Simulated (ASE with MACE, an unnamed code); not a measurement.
**A faulty run on liquid Sn at 1673 K (101 atoms)**

Program: the unnamed code. The cell: 101 Sn.

input.yaml reads:

```yaml
crystal:
  lattice:
    - [14.73659, 0.0, 0.0]
    - [0.0, 14.73659, 0.0]
    - [0.0, 0.0, 14.73659]
  atoms:
    - { symbol: Sn, position: [0.66245, 0.69594, 0.34811] }
    - { symbol: Sn, position: [0.34933, 0.83838, 0.41897] }
    - { symbol: Sn, position: [0.38928, 0.33493, 0.72521] }
    - { symbol: Sn, position: [0.99556, 0.96143, 0.19641] }
    - { symbol: Sn, position: [0.62733, 0.1432, 0.05167] }
    - { symbol: Sn, position: [0.16956, 0.84535, 0.79754] }
    - { symbol: Sn, position: [0.15782, 0.1696, 0.52564] }
    - { symbol: Sn, position: [0.89959, 0.28943, 0.9009] }
    - { symbol: Sn, position: [0.7011, 0.28252, 0.39366] }
    - { symbol: Sn, position: [0.59077, 0.71494, 0.05372] }
    - { symbol: Sn, position: [0.35068, 0.35564, 0.0815] }
    - { symbol: Sn, position: [0.12396, 0.71435, 0.68001] }
    - { symbol: Sn, position: [0.01143, 0.74251, 0.359] }
    - { symbol: Sn, position: [0.9785, 0.12776, 0.44565] }
    - { symbol: Sn, position: [0.13462, 0.3196, 0.01928] }
    - { symbol: Sn, position: [0.2313, 0.59514, 0.11279] }
    - { symbol: Sn, position: [0.80662, 0.24184, 0.13411] }
    - { symbol: Sn, position: [0.16709, 0.36943, 0.47758] }
    [... 77 atom lines left out ...]
    - { symbol: Sn, position: [0.70587, 0.61362, 0.94762] }
    - { symbol: Sn, position: [0.83591, 0.2903, 0.70851] }
    - { symbol: Sn, position: [0.45331, 0.99478, 0.719] }
    - { symbol: Sn, position: [0.07906, 0.8881, 0.5189] }
    - { symbol: Sn, position: [0.3972, 0.32894, 0.46296] }
    - { symbol: Sn, position: [0.71989, 0.89653, 0.23025] }
kpoints:
  mp_grid: { grid: [1, 1, 1] }
hamiltonian:
  xc: pbe
scf:
  occupations: { method: tetrahedron }
  eigensolver: { kind: { support_functions: { accuracy: low } } }
  mixing: { beta: 0.4 }
  max_iter: 50
output:
  forces: true
```

Started as:

```
$ dft run input.yaml --threads 8 --pin off --max-ram 31232MiB --backend cpu --events-out ev --progress --plain --runs-dir out
```

Output:

```text
Error: scf.eigensolver.kind.support_functions with scf.occupations.method: tetrahedron|tetrahedron_uncorrected — tetrahedra are not implemented on support functions; set another scf.occupations.method, or use scf.eigensolver.kind: auto
```

It took 0.03 s on 8 threads of Arm Neoverse V1, shared host; peak memory 0.032 GiB.

What is at fault here, and what would mend it?

Tetrahedra on support functions: support_functions.accuracy = "low", scf.mixing.beta = 0.4, scf.occupations.method = "tetrahedron" and scf.occupations.width removed.

The fix is to go back to the occupations of the reference.

The program refused it before any cycle.

[Logs are printed without paths, hosts, clocks, repeated set-up lines and the standing remarks that a program may print on its own settings, such as how far it seeks lower states.]

[Hosts, paths, dates, database ids (printed as entryN), source tags and the programs' standing remarks are cut or masked in the printed files.]
